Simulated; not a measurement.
# How fast states decay through HfTiS6, part 2 of 3

A new crystal, HfTiS6: structure, gap and complex bands. It is built by putting Ti for Zr in the HfZrS6 structure of space group Pm, with the volume rescaled by atomic radii. The parent structure comes from the Materials Project.

PBE DFT, plane waves, PAW files (the session's first sound run).

So far. Step 2 (Relaxing the new crystal): The largest force component on a free atom ends at 0.0095 eV/Å.

The structure was built from a prototype and need not be the compound's stable phase.

**3. Band edges**

The energy window and the wavevectors of the next steps follow from the band edges, so these are searched first, off the mesh as well.

File input.yaml:

```yaml
crystal:
  lattice:
    - [5.1079524053, 0.0, 0.0148883868]
    - [0.0, 3.5265233427, 0.0]
    - [-1.0567583956, 0.0, 9.660793871]
  atoms:
    - { symbol: Ti, position: [0.2787343322, 0.0, 0.6424024608] }
    - { symbol: Hf, position: [0.7219081578, 0.5, 0.3611288015] }
    - { symbol: S, position: [0.5096796106, 0.5, 0.7953637426] }
    - { symbol: S, position: [0.4838676032, 0.0, 0.1964448924] }
    - { symbol: S, position: [0.108754684, 0.5, 0.7948686712] }
    - { symbol: S, position: [0.894667939, 0.0, 0.1970559827] }
    - { symbol: S, position: [0.2416446979, 0.5, 0.458840294] }
    - { symbol: S, position: [0.7607439854, 0.0, 0.5538941647] }
kpoints:
  mp_grid: { grid: [6, 6, 4] }
  band_path: { path: [VBM, CBM], npoints: 30 }
scf:
  occupations: { method: fixed }
hamiltonian:
  xc: pbe
output:
  eigenvalues: true
  write_potential: true
  write_density: true
  volumetric_format: npy
  elf: true
```

On the command line:

```
$ dft run input.yaml --threads 2 --pin off --max-ram 4096MiB --backend cpu --events-out ev --progress --plain --runs-dir out
```

Numbers of over 12 decimals in the logs are rounded to 6 here.

What it wrote:

```text
[...]
Crystal: 8 atoms, lattice volume = 174.078 Å³
Basis set: ecut = 420 eV, 3401 PW (Γ)
Bands: 45, of which v1, the nominal top of the filled ones, is band 37 counted from 1 (36 counted from 0)
Symmetry: 2 space group operations
[...]
k-points: 56 of 144 (time reversal used)
[...]
SCF iter   1: F=—  HF=-23642.009258 eV  |F-HF|=—  |Δ(HF+E_count)|=         —  Δρ=4.45e-3  dr2=9.10e-2  ethr=1.77e-3  ⟨swp⟩=5.0  Hψ=8769  notcnv=0  defer=304
[...]
SCF iter   9: F=-23642.000216 eV  HF=-23642.000216 eV  |F-HF|=4.86e-8  |Δ(HF+E_count)|=   7.63e-7  Δρ=3.57e-6  dr2=5.25e-8  ethr=1.35e-10  ⟨swp⟩=9.3  Hψ=10670  notcnv=0
SCF 1 converged in 9 iterations: F = -23642.000216 eV  dr2 = 5.25e-8
[...]
NSCF: frozen V_eff on 80 k-points
[...]
SCF converged after 9 iterations
Free energy (F): -23642.000216 eV
[...]
Internal energy: -23642.000216 eV  (E = F + TS)
E sigma→0 (E₀):  -23642.000216 eV
Fermi energy:    7.097756 eV
[...]
--- Band table (eV; the first three rows and the last of 56) ---
  k-point 0: bands = [... 33 lower, 6.4255, 6.8235, 6.9180, 7.0978, 7.7219, 8.3831, 9.3486, 9.3878, ... 4 higher]
  k-point 1: bands = [... 33 lower, 6.4624, 6.8225, 6.9111, 7.0884, 7.6897, 8.4208, 9.3535, 9.3862, ... 4 higher]
  k-point 2: bands = [... 33 lower, 6.5038, 6.8215, 6.9043, 7.0792, 7.6642, 8.4524, 9.3575, 9.3853, ... 4 higher]
  k-point 55: bands = [... 33 lower, 5.3161, 5.4954, 5.8029, 5.8869, 8.5849, 8.5938, 8.7794, 9.0652, ... 4 higher]
```

Run time: 85 s. Hardware: 2 threads of Arm Neoverse V2, shared host; peak memory 0.73 GiB.

In the SCF lines HF is the Harris–Foulkes energy and dr2 the Hartree energy of the density residual, in eV; the loop may stop once dr2 is under the threshold and the program's other checks hold. Hψ counts applications of the Hamiltonian.

This step gave:

| Item | Value |
| --- | --- |
| free energy | -23642.0002 eV |
| Fermi energy | 7.098 eV |
| gap on the k-mesh | 0.5664 eV |
| gap on path | 0.5664 eV, by band count; negative where bands overlap |
| direct gap on path | 0.5849 eV |
| edge places on path | 0, 0.3251 1/A along the path |

Electronic bands along the path, in eV, zero at the Fermi level (highest filled level under fixed occupations); v1 is the highest filled band, c1 the lowest empty one:

```
  point     v4     v3     v2     v1    c1    c2    c3    c4
    VBM  -0.67  -0.27  -0.18   0.00  0.62  1.29  2.25  2.29
halfway  -0.64  -0.28  -0.19  -0.01  0.59  1.32  2.26  2.29
    CBM  -0.59  -0.28  -0.19  -0.02  0.57  1.35  2.26  2.29
```

Electrostatic potential energy in the ac plane at fractional y = 0.000, with atoms of Ti and S within 0.2 Å of it. With pseudopotentials it is smooth inside the atoms' cores, unlike the true potential.

Values in eV, 24 rows by 14 columns, each cell a mean:
```
 13  13  13  13  13  12  12  12  13  13  13  13  13  13
 13  12  12  12  12  12  12  12  12  12  13  13  13  13
 12  12  12  12  12  12  12  12  12  12  12  12  12  12
 12  12  11  11  11  11  11  11  12  12  12  12  12  12
 12  11  10   9   8   9  10  11  11  12  12  12  12  12
 11   9   7   3   1   3   7   9  11  12  12  12  12  12
 10   6  -3 -15 -19 -13   0   7  10  11  11  11  12  11
  8  -1 -19 -30 -31 -27 -10   5   9  10   8   8   9  10
  6  -5 -25 -31 -32 -28 -12   5   7   1  -9 -11  -2   7
  6  -2 -19 -28 -28 -20  -3   6   1 -19 -28 -28 -21   1
  7   5  -3 -10 -10  -2   5   7  -5 -28 -22 -23 -26  -1
  9   9   7   6   6   8   9   8  -2 -23 -28 -27 -15   4
 11  11  10  10  10  11  11  10   6  -2  -9  -6   3   9
 11  12  12  12  12  12  11  11   9   8   7   8   9  11
 12  12  12  12  12  12  11  11  10   9   8   9  10  11
 11  11  12  12  12  11  11  10   9   8   8   8   9  10
  7  10  11  11  10   8   4   3   5   7   7   5   3   3
 -9   5   9  10   6  -6 -21 -23 -14   1   2 -11 -23 -23
-24   0   8   8  -1 -24 -26 -25 -28  -8  -9 -28 -25 -27
-22   2   9   8  -3 -27 -25 -25 -27  -6 -12 -29 -24 -27
 -3   8  10  10   4 -12 -25 -24  -9   3  -1 -18 -25 -20
  9  11  12  11  10   6   2   3   7   9   8   5   2   5
 12  12  12  12  12  11  11  11  11  12  11  11  11  11
 13  13  13  13  13  12  12  12  12  12  12  12  12  13
```
Columns run along a (5.1 Å; values clipped at the 3rd and 97th percentile), rows up along c (9.7 Å). Atoms in or near the plane, at fractional coordinates: Ti at (0.28, 0.64), S at (0.48, 0.20), S at (0.89, 0.20), S at (0.76, 0.55).

Valence density in the ac plane at fractional y = 0.000, with atoms of Ti and S within 0.2 Å of it. It is the smooth field of the valence electrons, not physical close to the nuclei.

Ten steps, logarithmic in the rise over the least value, from '0' (0.01 × 1e0 e/Å³) to '9' (9.27 × 1e0 e/Å³), each cell a mean:
```
00000000000000
00000000000000
00000000000000
00000000000000
01111111100000
11122211100000
12356521111111
12699842122222
23799852344443
33688633455554
22344323453454
21121112455553
11111111345432
00111001233321
10000011122211
11000112222222
31101234333344
43112455544455
53223544555544
53224544555544
42123555444555
21012343322343
10001111111111
00000000000000
```
Columns run along a (5.1 Å), rows up along c (9.7 Å). Atoms in or near the plane, at fractional coordinates: Ti at (0.28, 0.64), S at (0.48, 0.20), S at (0.89, 0.20), S at (0.76, 0.55).

ELF in the ac plane at fractional y = 0.000, with atoms of Ti and S within 0.2 Å of it. It is the smooth field of the valence electrons, not physical close to the nuclei.

Ten even steps from '0' (0.00) to '9' (0.92), each cell a mean:
```
00000000000000
00000000000000
00000000000000
00000000000000
00100001000000
01100001000000
00134310011210
11454620256764
31521532799998
51555515995599
51122116961178
30000015774577
10011002688874
00000001367641
00000001123211
31000145321245
74002688743688
86115888755778
77227721577412
87238831677414
96139998767889
94038999645899
61015886313688
00001221000232
```
Columns run along a (5.1 Å), rows up along c (9.7 Å). Atoms in or near the plane, at fractional coordinates: Ti at (0.28, 0.64), S at (0.48, 0.20), S at (0.89, 0.20), S at (0.76, 0.55).

The searched edges give 0.566 eV, as on the mesh.

**4. Decaying states in the gap**

This step: PBE DFT, plane waves, PAW files; complex bands by layer matching along the plane's normal.

The same crystal is laid in a cell whose first two vectors span the (001) plane (indices of the standard conventional cell, whose axes can be ordered otherwise than in the bulk input). At fixed energy and wavevector in the plane the solver finds all kz, real and complex. A few wavevectors are listed, (0, 0) and (0.5, 0) in units of the plane's reciprocal vectors; the slowest state needn't be among them.

Edit input.yaml of step 3 so:

```diff
@@ -2,5 +2,5 @@
   lattice:
-    - [5.1079524053, 0.0, 0.0148883868]
-    - [0.0, 3.5265233427, 0.0]
-    - [-1.0567583956, 0.0, 9.660793871]
+    - [5.107974103, 0.0, 0.0]
+    - [0.0, 3.526523343, 0.0]
+    - [-1.02859526, 0.0, 9.663833003]
   atoms:
@@ -16,3 +16,2 @@
   mp_grid: { grid: [6, 6, 4] }
-  band_path: { path: [VBM, CBM], npoints: 30 }
 scf:
@@ -23,5 +22,6 @@
   eigenvalues: true
-  write_potential: true
-  write_density: true
-  volumetric_format: npy
-  elf: true
+  transmission:
+    leads: [[0, 0]]
+    kpoints: [[0.0, 0.0], [0.5, 0.0]]
+    e_range: [-1.0, 1.57]
+    de: 0.06
```

What it wrote:

```text
[...]
Crystal: 8 atoms, lattice volume = 174.078 Å³
Basis set: ecut = 420 eV, 3401 PW (Γ)
Bands: 45, of which v1, the nominal top of the filled ones, is band 37 counted from 1 (36 counted from 0)
Symmetry: 2 space group operations
[...]
k-points: 56 of 144 (time reversal used)
[...]
SCF iter   1: F=—  HF=-23642.009260 eV  |F-HF|=—  |Δ(HF+E_count)|=         —  Δρ=4.45e-3  dr2=9.10e-2  ethr=1.77e-3  ⟨swp⟩=5.0  Hψ=8769  notcnv=0  defer=304
[...]
SCF iter   9: F=-23642.000216 eV  HF=-23642.000216 eV  |F-HF|=4.86e-8  |Δ(HF+E_count)|=   7.63e-7  Δρ=3.57e-6  dr2=5.25e-8  ethr=1.35e-10  ⟨swp⟩=9.4  Hψ=10658  notcnv=0
SCF 1 converged in 9 iterations: F = -23642.000216 eV  dr2 = 5.25e-8
[...]
transmission: 13 of 26 steps passed
transmission: 26 of 26 steps passed
SCF converged after 9 iterations
Free energy (F): -23642.000216 eV
[...]
Internal energy: -23642.000216 eV  (E = F + TS)
E sigma→0 (E₀):  -23642.000216 eV
Fermi energy:    7.097756 eV
[...]
--- Band table (eV; the first three rows and the last of 56) ---
  k-point 0: bands = [... 33 lower, 6.4255, 6.8235, 6.9180, 7.0978, 7.7219, 8.3831, 9.3486, 9.3878, ... 4 higher]
  k-point 1: bands = [... 33 lower, 6.4624, 6.8225, 6.9111, 7.0884, 7.6897, 8.4208, 9.3535, 9.3862, ... 4 higher]
  k-point 2: bands = [... 33 lower, 6.5038, 6.8215, 6.9043, 7.0792, 7.6642, 8.4524, 9.3575, 9.3853, ... 4 higher]
  k-point 55: bands = [... 33 lower, 5.3161, 5.4954, 5.8029, 5.8869, 8.5849, 8.5938, 8.7794, 9.0652, ... 4 higher]
--- Transmission ---
  basis      : 159 plane waves across, 13 finite elements along
  points     : 2, as listed
  energies   : 43 from -1.000000 to 1.520000 eV about the Fermi level, 0.060000 eV apart; the leads are filled to 0.283203 eV, and channels, transmission and decay are at 0.260000 eV
  crystal 0  : S6Hf1Ti1, at the sites [0, 0], period 9.6638 Å: whole cells are its period
    offset         : up to 0.0000 Å between an atom of the period and one for which it stands
    channels       : 0.000000e0 a spin
    conductance    : none, the energies end too early or step too widely for 300 K: set another output.transmission.e_range or a lower de, or, where they end at an eighth of basis.ecutwfc, a higher one
    slowest decay  : 0.3401 /Å at (0.5000, 0.0000)
```

The job ended after 38 s (2 threads; peak memory 0.58 GiB; 68 s of CPU time).

Numbers from this step:

```
level to which the leads are filled                       : 0.2832 eV from the Fermi level
decay constant at the filling level, zone centre          : 0.3841 Å⁻¹
decay constant at the filling level, slowest listed point : 0.3401 Å⁻¹
```

K parallel (0, 0); values up to 1.5 1/Å, a degenerate pair printed once or twice; energies at which all values exceed this have no row. Im kz of the slowest decaying states against energy, zero at the highest filled level on the SCF mesh:

```
energy (eV)  decay 1 (Å⁻¹)  decay 2 (Å⁻¹)  decay 3 (Å⁻¹)  decay 4 (Å⁻¹)
      -1.00          0.134          0.257          0.540          0.846
      -0.82         0.0985          0.302          0.527          0.706
      -0.64          0.306          0.436          0.547          0.890
      -0.46          0.237          0.313          0.440          0.603
      -0.28          0.220          0.293          0.325          0.380
      -0.10          0.270          0.324          0.334          0.660
       0.02          0.180          0.333          0.424          0.725
       0.08          0.276          0.354          0.450          0.748
       0.26          0.384          0.384          0.502          0.728
       0.44          0.360          0.527          0.535          0.678
       0.62          0.508          0.559          0.712          0.836
       0.80          0.210          0.576          0.582          0.635
       0.98          0.225          0.577          0.588          0.600
       1.16          0.190          0.572          0.573          0.598
       1.34          0.549          0.563          0.604          0.856
       1.52          0.316          0.524          0.540          0.608
```

K parallel (0.5, 0); values up to 1.5 1/Å, a degenerate pair printed once or twice; energies at which all values exceed this have no row. Table of Im kz of the slowest decaying states by energy, zero at the highest filled level on the SCF mesh:

```
energy (eV)  decay 1 (Å⁻¹)  decay 2 (Å⁻¹)  decay 3 (Å⁻¹)  decay 4 (Å⁻¹)
      -1.00         0.0980          0.487          0.896          0.905
      -0.88         0.0618          0.480          0.883          0.899
      -0.82        0.00699          0.474          0.876          0.895
      -0.70          0.113          0.454          0.862          0.887
      -0.58          0.133          0.423          0.847          0.879
      -0.52          0.166          0.399          0.839          0.875
      -0.40          0.211          0.315          0.821          0.866
      -0.28          0.202          0.243          0.801          0.857
      -0.22          0.256          0.319          0.790          0.852
      -0.10          0.280          0.408          0.765          0.844
       0.02          0.301          0.455          0.737          0.835
       0.08          0.311          0.472          0.722          0.830
       0.20          0.330          0.499          0.687          0.821
       0.32          0.351          0.519          0.644          0.810
       0.44          0.369          0.402          0.534          0.583
       0.50          0.344          0.500          0.530          0.540
       0.62          0.319          0.462          0.550          0.573
       0.74          0.277          0.333          0.482          0.558
       0.80          0.134          0.172          0.497          0.561
       0.92          0.303          0.490          0.542          0.566
       1.04          0.320          0.403          0.497          0.569
       1.10          0.135          0.461          0.482          0.570
       1.22          0.162          0.380          0.493          0.564
       1.34          0.181          0.368          0.411          0.440
       1.40          0.205          0.396          0.453          0.568
       1.52          0.189          0.383          0.477          0.565
```

At the listed wavevectors the last open channel is at -0.64 eV and the next at +0.62 eV on the grid, wider than the gap, since narrow bands can fall between grid energies. At +0.26 eV, the grid energy nearest the filling level (the middle of the gap on the SCF mesh), the slowest state at the listed wavevectors decays with κ = 0.340 Å⁻¹, its amplitude falling by e over 2.9 Å. Through 1 nm of this crystal that state's transmission falls by exp(−2 × 0.340 Å⁻¹ × 10 Å) = 0.0011.

**5. Decay over the two-dimensional zone**

The listed points could miss the slowest state, so one energy near mid-gap is solved on a mesh of 8×8.

Edit input.yaml of step 4 so:

```diff
@@ -22,6 +22,2 @@
   eigenvalues: true
-  transmission:
-    leads: [[0, 0]]
-    kpoints: [[0.0, 0.0], [0.5, 0.0]]
-    e_range: [-1.0, 1.57]
-    de: 0.06
+  transmission: { leads: [[0, 0]], kmesh: [8, 8], e_range: [0.28, 0.29], de: 0.05 }
```

What it wrote:

```text
[...]
Crystal: 8 atoms, lattice volume = 174.078 Å³
Basis set: ecut = 420 eV, 3401 PW (Γ)
Bands: 45, of which v1, the nominal top of the filled ones, is band 37 counted from 1 (36 counted from 0)
Symmetry: 2 space group operations
[...]
k-points: 56 of 144 (time reversal used)
[...]
SCF iter   1: F=—  HF=-23642.009260 eV  |F-HF|=—  |Δ(HF+E_count)|=         —  Δρ=4.45e-3  dr2=9.10e-2  ethr=1.77e-3  ⟨swp⟩=5.0  Hψ=8769  notcnv=0  defer=304
[...]
SCF iter   9: F=-23642.000216 eV  HF=-23642.000216 eV  |F-HF|=4.86e-8  |Δ(HF+E_count)|=   7.63e-7  Δρ=3.57e-6  dr2=5.25e-8  ethr=1.35e-10  ⟨swp⟩=9.4  Hψ=10658  notcnv=0
SCF 1 converged in 9 iterations: F = -23642.000216 eV  dr2 = 5.25e-8
[...]
transmission: 48 of 300 steps passed
transmission: 96 of 300 steps passed
[...]
transmission: 300 of 300 steps passed
SCF converged after 9 iterations
Free energy (F): -23642.000216 eV
[...]
Internal energy: -23642.000216 eV  (E = F + TS)
E sigma→0 (E₀):  -23642.000216 eV
Fermi energy:    7.097756 eV
[...]
--- Band table (eV; the first three rows and the last of 56) ---
  k-point 0: bands = [... 33 lower, 6.4255, 6.8235, 6.9180, 7.0978, 7.7219, 8.3831, 9.3486, 9.3878, ... 4 higher]
  k-point 1: bands = [... 33 lower, 6.4624, 6.8225, 6.9111, 7.0884, 7.6897, 8.4208, 9.3535, 9.3862, ... 4 higher]
  k-point 2: bands = [... 33 lower, 6.5038, 6.8215, 6.9043, 7.0792, 7.6642, 8.4524, 9.3575, 9.3853, ... 4 higher]
  k-point 55: bands = [... 33 lower, 5.3161, 5.4954, 5.8029, 5.8869, 8.5849, 8.5938, 8.7794, 9.0652, ... 4 higher]
--- Transmission ---
  basis      : 159 plane waves across, 12 finite elements along
  points     : 25, standing for a mesh of 8 x 8
  energies   : 1 from 0.280000 to 0.280000 eV about the Fermi level; the leads are filled to 0.283203 eV, and channels, transmission and decay are at 0.280000 eV
  crystal 0  : S6Hf1Ti1, at the sites [0, 0], period 9.6638 Å: whole cells are its period
[...]
channels       : 0.000000e0 a spin
    conductance    : none, crystal 0 has no channel at the energies, or these end too early or step too widely for 300 K: set another output.transmission.e_range or a lower de, or, where they end at an eighth of basis.ecutwfc, a higher one
    slowest decay  : 0.2947 /Å at (0.2500, 0.0000)
```

Run time: 44 s. Hardware: 2 threads; peak memory 0.72 GiB.

This step gave:

- least decay constant on the mesh: 0.2947 Å⁻¹

Slowest decay constant (1/Å; 0 where a channel is open) over k1 and k2. At 0.2800 eV from the Fermi level.

Ten even steps from '_' (0.295) to '@' (0.593):
```
####%%##%%##%%##
++****++**++****
--==::::--::::==
..______--______
--==::::--::::==
++****++**++****
####%%##%%##%%##
++++**@@@@@@**++
```
Columns: k1 (b1) from -0.5 to 0.375; rows upwards: k2 (b2) from -0.5 to 0.375.

The least value on the mesh is 0.295 Å⁻¹ at +0.28 eV. At that energy the listed points give about 0.344 Å⁻¹ by interpolation, so they missed the slowest state.

**6. Band edges at another level**

This step: PBEsol DFT, plane waves, PAW files.

The edges again with PBEsol, at the same atoms.

Edit input.yaml of step 5 so:

```diff
@@ -2,5 +2,5 @@
   lattice:
-    - [5.107974103, 0.0, 0.0]
-    - [0.0, 3.526523343, 0.0]
-    - [-1.02859526, 0.0, 9.663833003]
+    - [5.1079524053, 0.0, 0.0148883868]
+    - [0.0, 3.5265233427, 0.0]
+    - [-1.0567583956, 0.0, 9.660793871]
   atoms:
@@ -16,2 +16,3 @@
   mp_grid: { grid: [6, 6, 4] }
+  band_path: { path: [VBM, CBM], npoints: 30 }
 scf:
@@ -19,5 +20,4 @@
 hamiltonian:
-  xc: pbe
+  xc: pbesol
 output:
   eigenvalues: true
-  transmission: { leads: [[0, 0]], kmesh: [8, 8], e_range: [0.28, 0.29], de: 0.05 }
```

What it wrote:

```text
[...]
Crystal: 8 atoms, lattice volume = 174.078 Å³
Basis set: ecut = 420 eV, 3401 PW (Γ)
Bands: 45, of which v1, the nominal top of the filled ones, is band 37 counted from 1 (36 counted from 0)
Symmetry: 2 space group operations
[...]
k-points: 56 of 144 (time reversal used)
[...]
SCF iter   1: F=—  HF=-23390.370422 eV  |F-HF|=—  |Δ(HF+E_count)|=         —  Δρ=6.16e-3  dr2=2.02e-1  ethr=1.77e-3  ⟨swp⟩=5.0  Hψ=8772  notcnv=0  defer=305
[...]
SCF iter  10: F=-23390.343746 eV  HF=-23390.343746 eV  |F-HF|=1.03e-8  |Δ(HF+E_count)|=   1.86e-7  Δρ=3.33e-6  dr2=3.72e-8  ethr=1.35e-10  ⟨swp⟩=10.9  Hψ=9527  notcnv=0
SCF 1 converged in 10 iterations: F = -23390.343746 eV  dr2 = 3.72e-8
[...]
SCF converged after 10 iterations
Free energy (F): -23390.343746 eV
[...]
Internal energy: -23390.343746 eV  (E = F + TS)
E sigma→0 (E₀):  -23390.343746 eV
Fermi energy:    7.038220 eV
[...]
--- Band table (eV; the first three rows and the last of 56) ---
  k-point 0: bands = [... 33 lower, 6.3627, 6.7570, 6.8657, 7.0382, 7.5932, 8.2387, 9.2596, 9.3237, ... 4 higher]
  k-point 1: bands = [... 33 lower, 6.3946, 6.7560, 6.8586, 7.0287, 7.5576, 8.2803, 9.2629, 9.3220, ... 4 higher]
  k-point 2: bands = [... 33 lower, 6.4366, 6.7549, 6.8516, 7.0194, 7.5298, 8.3147, 9.2657, 9.3206, ... 4 higher]
  k-point 55: bands = [... 33 lower, 5.2440, 5.4221, 5.7243, 5.8131, 8.4528, 8.4787, 8.6807, 8.9879, ... 4 higher]
```

The job ended after 87 s (2 threads; peak memory 0.6 GiB; 2.9 min of CPU time).

Numbers from this step:

| Property | Result |
| --- | --- |
| free energy | -23390.3437 eV |
| Fermi energy | 7.038 eV |
| gap on the k-mesh | 0.4916 eV |
| gap on path | 0.4916 eV, by band count; negative where bands overlap |
| direct gap on path | 0.5104 eV |

The electronic bands at the labelled points (eV, zero at the Fermi level (highest filled level under fixed occupations); v1 is the highest filled band, c1 the lowest empty one):

```
  point     v4     v3     v2     v1    c1    c2    c3    c4
    VBM  -0.68  -0.28  -0.17   0.00  0.56  1.20  2.22  2.29
halfway  -0.64  -0.28  -0.18  -0.01  0.52  1.24  2.22  2.28
    CBM  -0.60  -0.28  -0.19  -0.02  0.49  1.28  2.23  2.28
```

The searched edges give 0.492 eV, as on the mesh.

For the gap on the k-mesh, step 3 gave 0.566 eV; this run, with PBEsol, gives 0.492 eV.

(Continued in part 3 of 3.)

[Logs are printed without paths, hosts, clocks, repeated set-up lines and the standing remarks that a program may print on its own settings, such as how far it seeks lower states.]

[Hosts, paths, dates, database ids (printed as entryN), source tags and the programs' standing remarks are cut or masked in the printed files.]

[New means built here by substitution; the compound itself may be known and measured.]
